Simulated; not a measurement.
# GaH3 (model cell, started as ReO3 type): following an unstable mode, part 3 of 3

Wanted: the energy along a soft mode of GaH3 (model cell, started as ReO3 type) and the structure at the end.

DFT LDA, scalar-relativistic, plane waves, PAW.

So far. Step 5 (Energy along the mode, all amplitudes (two of the runs …): The lowest of the steps tried is at 0.14 Å, 0.073 meV/atom below the parent; the bottom of the well need not coincide with a step. Step 7 (The new phase in its own primitive cell): The largest force component left is 0.14 meV/Å and the pressure is 0.000 GPa, within the tolerances set. The cell now holds 8.72 Å³/atom. The relaxed cell has a, b, c = 4.853, 6.448, 4.457 Å (conventional setting).

The structure was built from a prototype and need not be the compound's stable phase.

## (8) Modes of the new phase

A relaxed structure may still be a saddle point, so its zone-centre modes are computed. No field response is asked, since the mesh shows no gap.

Input file input.yaml:

```yaml
crystal:
  lattice:
    - [-2.4264112644, 3.2238646022, 2.2286574784]
    - [2.4264112644, -3.2238646022, 2.2286574784]
    - [2.4264112644, 3.2238646022, -2.2286574784]
  atoms:
    - { symbol: Ga, position: [0.0, 0.0, 0.0] }
    - { symbol: Ga, position: [0.5, 0.0, 0.5] }
    - { symbol: H, position: [0.8288568012, 0.0, 0.3288568012] }
    - { symbol: H, position: [0.1711431988, 0.0, 0.6711431988] }
    - { symbol: H, position: [0.8288568012, 0.5, 0.8288568012] }
    - { symbol: H, position: [0.1711431988, 0.5, 0.1711431988] }
    - { symbol: H, position: [0.3987486345, 0.1487486345, 0.25] }
    - { symbol: H, position: [0.6012513655, 0.8512513655, 0.75] }
kpoints:
  mp_grid: { grid: [10, 10, 10] }
hamiltonian:
  xc: lda
scf:
  occupations: { method: methfessel_paxton, width: 0.15 }
output:
  eigenvalues: true
phonons:
  method: dfpt
```

Command:

```bash
$ dft run input.yaml --threads 4 --pin off --max-ram 7168MiB --backend cpu --events-out ev --progress --plain --runs-dir out
```

Numbers of over 12 decimals in the logs are rounded to 6 here.

The program printed:

```text
[...]
Crystal: 8 atoms, lattice volume = 69.734 Å³
Basis set: ecut = 420 eV, 1349 PW (Γ), exchange–correlation on 64×64×64 points (8 copies of the dense FFT grid, shifted against one another)
Bands: 24, of which v1, the nominal top of the filled ones, is band 16 counted from 1 (15 counted from 0)
Symmetry: 8 space group operations
k-points: 504 of 1000 (irreducible under 1 space group operation, time reversal used)
[...]
SCF iter   1: F=—  HF=-7505.878161 eV  |F-HF|=—  |Δ(HF+E_count)|=         —  Δρ=1.50e-2  dr2=8.79e-2  ethr=1.77e-3  ⟨swp⟩=5.0  Hψ=50493  notcnv=0  defer=78
[...]
SCF iter   8: F=-7505.846536 eV  HF=-7505.846536 eV  |F-HF|=1.82e-12  |Δ(HF+E_count)|=  5.46e-12  S|Δr|=    0.00e0  Δρ=6.74e-8  dr2=2.15e-12  ethr=1.00e-12  ⟨swp⟩=9.9  Hψ=59194  notcnv=0
SCF 1 converged in 8 iterations: F = -7505.846536 eV  dr2 = 2.15e-12
[...]
DFPT response loops at Γ: preconditioner auto → Kerker (q_TF=auto, 2.396 Å⁻¹) (partly filled bands, converged f_vac=0.027); β = 1.00, the filter's whole step (`scf.mixing.beta` (0.50) is not read by the response loops under this deck's `scf.mixing.preconditioner`; to damp them name `kerker` or `kerker_dos`, under which they read `scf.mixing.beta`, and type it under 1.00, their step now; both keys bind the ground state too); Broyden in place of MSR1
SCF converged after 8 iterations
[...]
Free energy (F): -7505.846536 eV
[...]
Internal energy: -7505.846372 eV  (E = F + TS)
E sigma→0 (E₀):  -7505.846495 eV
Entropy (-TS):   -0.000164 eV (-0.020 meV/atom)
Fermi energy:    4.091488 eV
[...]
--- Band table (eV; the first three rows and the last of 504) ---
  k-point 0: bands = [... 12 lower, 0.3704, 0.5728, 1.9361, 3.5567, 3.7708, 7.5709, 8.2973, 8.6384, ... 4 higher]
  k-point 1: bands = [... 12 lower, 0.3386, 0.5889, 2.5398, 3.3666, 3.6371, 7.8804, 8.1491, 8.4694, ... 4 higher]
  k-point 2: bands = [... 12 lower, 0.4886, 0.6468, 2.7679, 3.2623, 3.6022, 7.5361, 8.6192, 8.6531, ... 4 higher]
  k-point 503: bands = [... 12 lower, -2.1282, -1.3096, -0.8444, 5.4051, 7.2314, 9.6299, 9.9810, 10.3846, ... 4 higher]
--- Phonons (Γ-DFPT): 9 representative perturbations + reference, on 504 of 1000 k-points (Σ response iterations 38) ---
  k mesh reduced under 1 symmetry operation, with k and −k counted as one. Each operation leaves every solved perturbation unchanged. A smaller set is not used because it would not reduce the number of displacements times k-points to solve
  ASR residual: 1.092e-5 → 0.000e0 eV/Å²; symmetrization residual: 2.651e-6 eV/Å²
  ASR residual per site (eV/Å²): 6.01e-6 6.01e-6 1.09e-5 1.09e-5 1.09e-5 1.09e-5 5.69e-6 5.69e-6
  Γ frequencies (cm⁻¹): 0.00 0.00 0.00 121.16 144.63 195.65 226.61 363.75 476.74 502.40 525.27 627.41 715.29 768.37 775.32 810.89 836.00 954.18 1138.37 1252.40 1473.80 1571.38 1613.87 1761.35
  non-analytic LO–TO correction: not included (Born effective charges unavailable; polar crystals: no LO–TO splitting at Γ)
```

Elapsed: 3 min, on 4 threads of Arm Neoverse V2, shared host; peak memory 2.4 GiB; 12 min of CPU time.

Numbers from this step:

- sum-rule residual before enforcement: 1.09e-5 eV/Å²
- point group: mmm
- highest optical mode at the zone centre (no LO-TO term): 1761 cm⁻¹
- lowest optical zone-centre mode: 121.2 cm⁻¹

Patterns of degenerate modes are one choice out of their space. The modes at Γ (shares of kinetic energy by element, %):

| mode | frequency (cm⁻¹) | symmetry | Ga % | H % |
| --- | --- | --- | --- | --- |
| 1 | 0.0 | acoustic | 96 | 4 |
| 2 | 0.0 | acoustic | 96 | 4 |
| 3 | 0.0 | acoustic | 96 | 4 |
| 4 | 121.2 | B2u | 91 | 9 |
| 5 | 144.6 | B1u | 94 | 6 |
| 6 | 195.7 | Au | 96 | 4 |
| 7 | 226.6 | B1g | 0 | 100 |
| 8 | 363.8 | B3u | 4 | 96 |
| 9 | 476.7 | B1u | 5 | 95 |
| 10 | 502.4 | B2g | 0 | 100 |
| 11 | 525.3 | B3u | 0 | 100 |
| 12 | 627.4 | B2u | 13 | 87 |
| 13 | 715.3 | Ag | 0 | 100 |
| 14 | 768.4 | Au | 4 | 96 |
| 15 | 775.3 | B3g | 0 | 100 |
| 16 | 810.9 | B1u | 5 | 95 |
| 17 | 836.0 | B2g | 0 | 100 |
| 18 | 954.2 | Ag | 0 | 100 |
| 19 | 1138.4 | B3g | 0 | 100 |
| 20 | 1252.4 | B1g | 0 | 100 |
| 21 | 1473.8 | B2u | 0 | 100 |
| 22 | 1571.4 | B3u | 1 | 99 |
| 23 | 1613.9 | B1u | 1 | 99 |
| 24 | 1761.3 | B3g | 0 | 100 |

Displacements in mode 4 (121.2 cm⁻¹), the largest set to 1:
```
Ga1  0.00  0.03  0.56
Ga2  0.00  0.03 -0.56
H3   0.00 -1.00  0.00
H4   0.00 -1.00  0.00
H5   0.00 -1.00  0.00
H6   0.00 -1.00  0.00
H7   0.00 -0.34  0.00
H8   0.00 -0.34  0.00
```

Displacements in mode 19 (1138.4 cm⁻¹), the largest set to 1:
```
Ga1  0.00  0.00  0.00
Ga2  0.00  0.00  0.00
H3   0.32  0.00 -0.28
H4  -0.32  0.00  0.28
H5  -0.32  0.00 -0.28
H6   0.32  0.00  0.28
H7   0.00 -1.00  0.00
H8   0.00  1.00  0.00
```

Before it was imposed, the acoustic sum rule was missed by 1.1e-5 eV/Å². Small misses are needed for a sound result but don't prove that mesh and cutoff are converged. The lowest optical mode is real, 121 cm⁻¹.

## (9) The phases reached

The phases reached along the modes that were followed are set side by side.

Energies are those of the first relaxation, on the mesh of the frozen mode; space group, volume and gap are those of the last relaxation. Phases, by row:

| mode frozen in | space group | energy from parent (meV/atom) | volume (Å³/atom) | gap on mesh (eV) | lowest zone-centre optical mode (cm⁻¹) | largest shift (Å) |
| --- | --- | --- | --- | --- | --- | --- |
| parent | Pm-3m | 0 | 10.15 | 0 | – | – |
| q = (0, -0.5, -0.5), 121i cm⁻¹ | P4/mbm | -7.02 | 9.27 | 0 | 71.8 | 0.542 |
| q = (-0.5, -0.5, -0.5), 69i cm⁻¹ | I4/mcm | -5.67 | 9.35 | 0 | 125.4 | 0.514 |
| q = (-0.5, -0.5, -0.5), 69i cm⁻¹ | R-3c | -9.04 | 8.24 | 0 | 122 | 0.65 |
| q = (-0.5, -0.5, -0.5), 69i cm⁻¹ | Imma | -10.71 | 8.72 | 0 | 121.2 | 0.663 |

## (10) Results

| Property | Result |
| --- | --- |
| unstable mode of the parent | q = (-0.5, -0.5, -0.5), 69i cm⁻¹ |
| depth at the lowest point sampled | 0.073 meV/atom |
| largest atomic shift at that point | 0.14 Å |
| space group reached (within 0.01 Å) | Imma |
| energy gained over the parent (first relaxation, on the mesh of the frozen mode) | 10.7 meV/atom |
| volume per atom, phase reached | 8.72 Å³ |
| lowest optical zone-centre mode, phase reached | 121 cm⁻¹ |
| highest optical mode at the zone centre (no LO-TO term), phase reached | 1761 cm⁻¹ |

In words: Along this mode the structure falls into Imma, 10.7 meV/atom below the parent. At the parent's cell the well is 0.073 meV/atom deep on the steps tried, with its lowest point at a shift of 0.14 Å. Relaxing atoms and cell changes the gain by +10.63 meV/atom against the lowest step (energies at zero smearing). Most of the total comes from this relaxation. The new phase has no imaginary mode at the zone centre of its cell; other wavevectors were not checked. How so shallow a well moves with the k mesh was not tested. Of the 4 patterns followed to their end from this parent, this one reaches the lowest energy. Each path keeps the symmetry of its pattern, so a lower phase may lie along a pattern not tried. The q mesh stands for a supercell only 6.9 Å across, so branches between the solved wavevectors are rough. With no gap, or one that is small against the smearing, the frequencies hang on the k mesh and the smearing, most of all near Kohn anomalies. The starting cell was built on a prototype and not taken from a measurement, so the phase need not exist.

[Logs are printed without paths, hosts, clocks, repeated set-up lines and the standing remarks that a program may print on its own settings, such as how far it seeks lower states.]

[Hosts, paths, dates, database ids (printed as entryN), source tags and the programs' standing remarks are cut or masked in the printed files.]
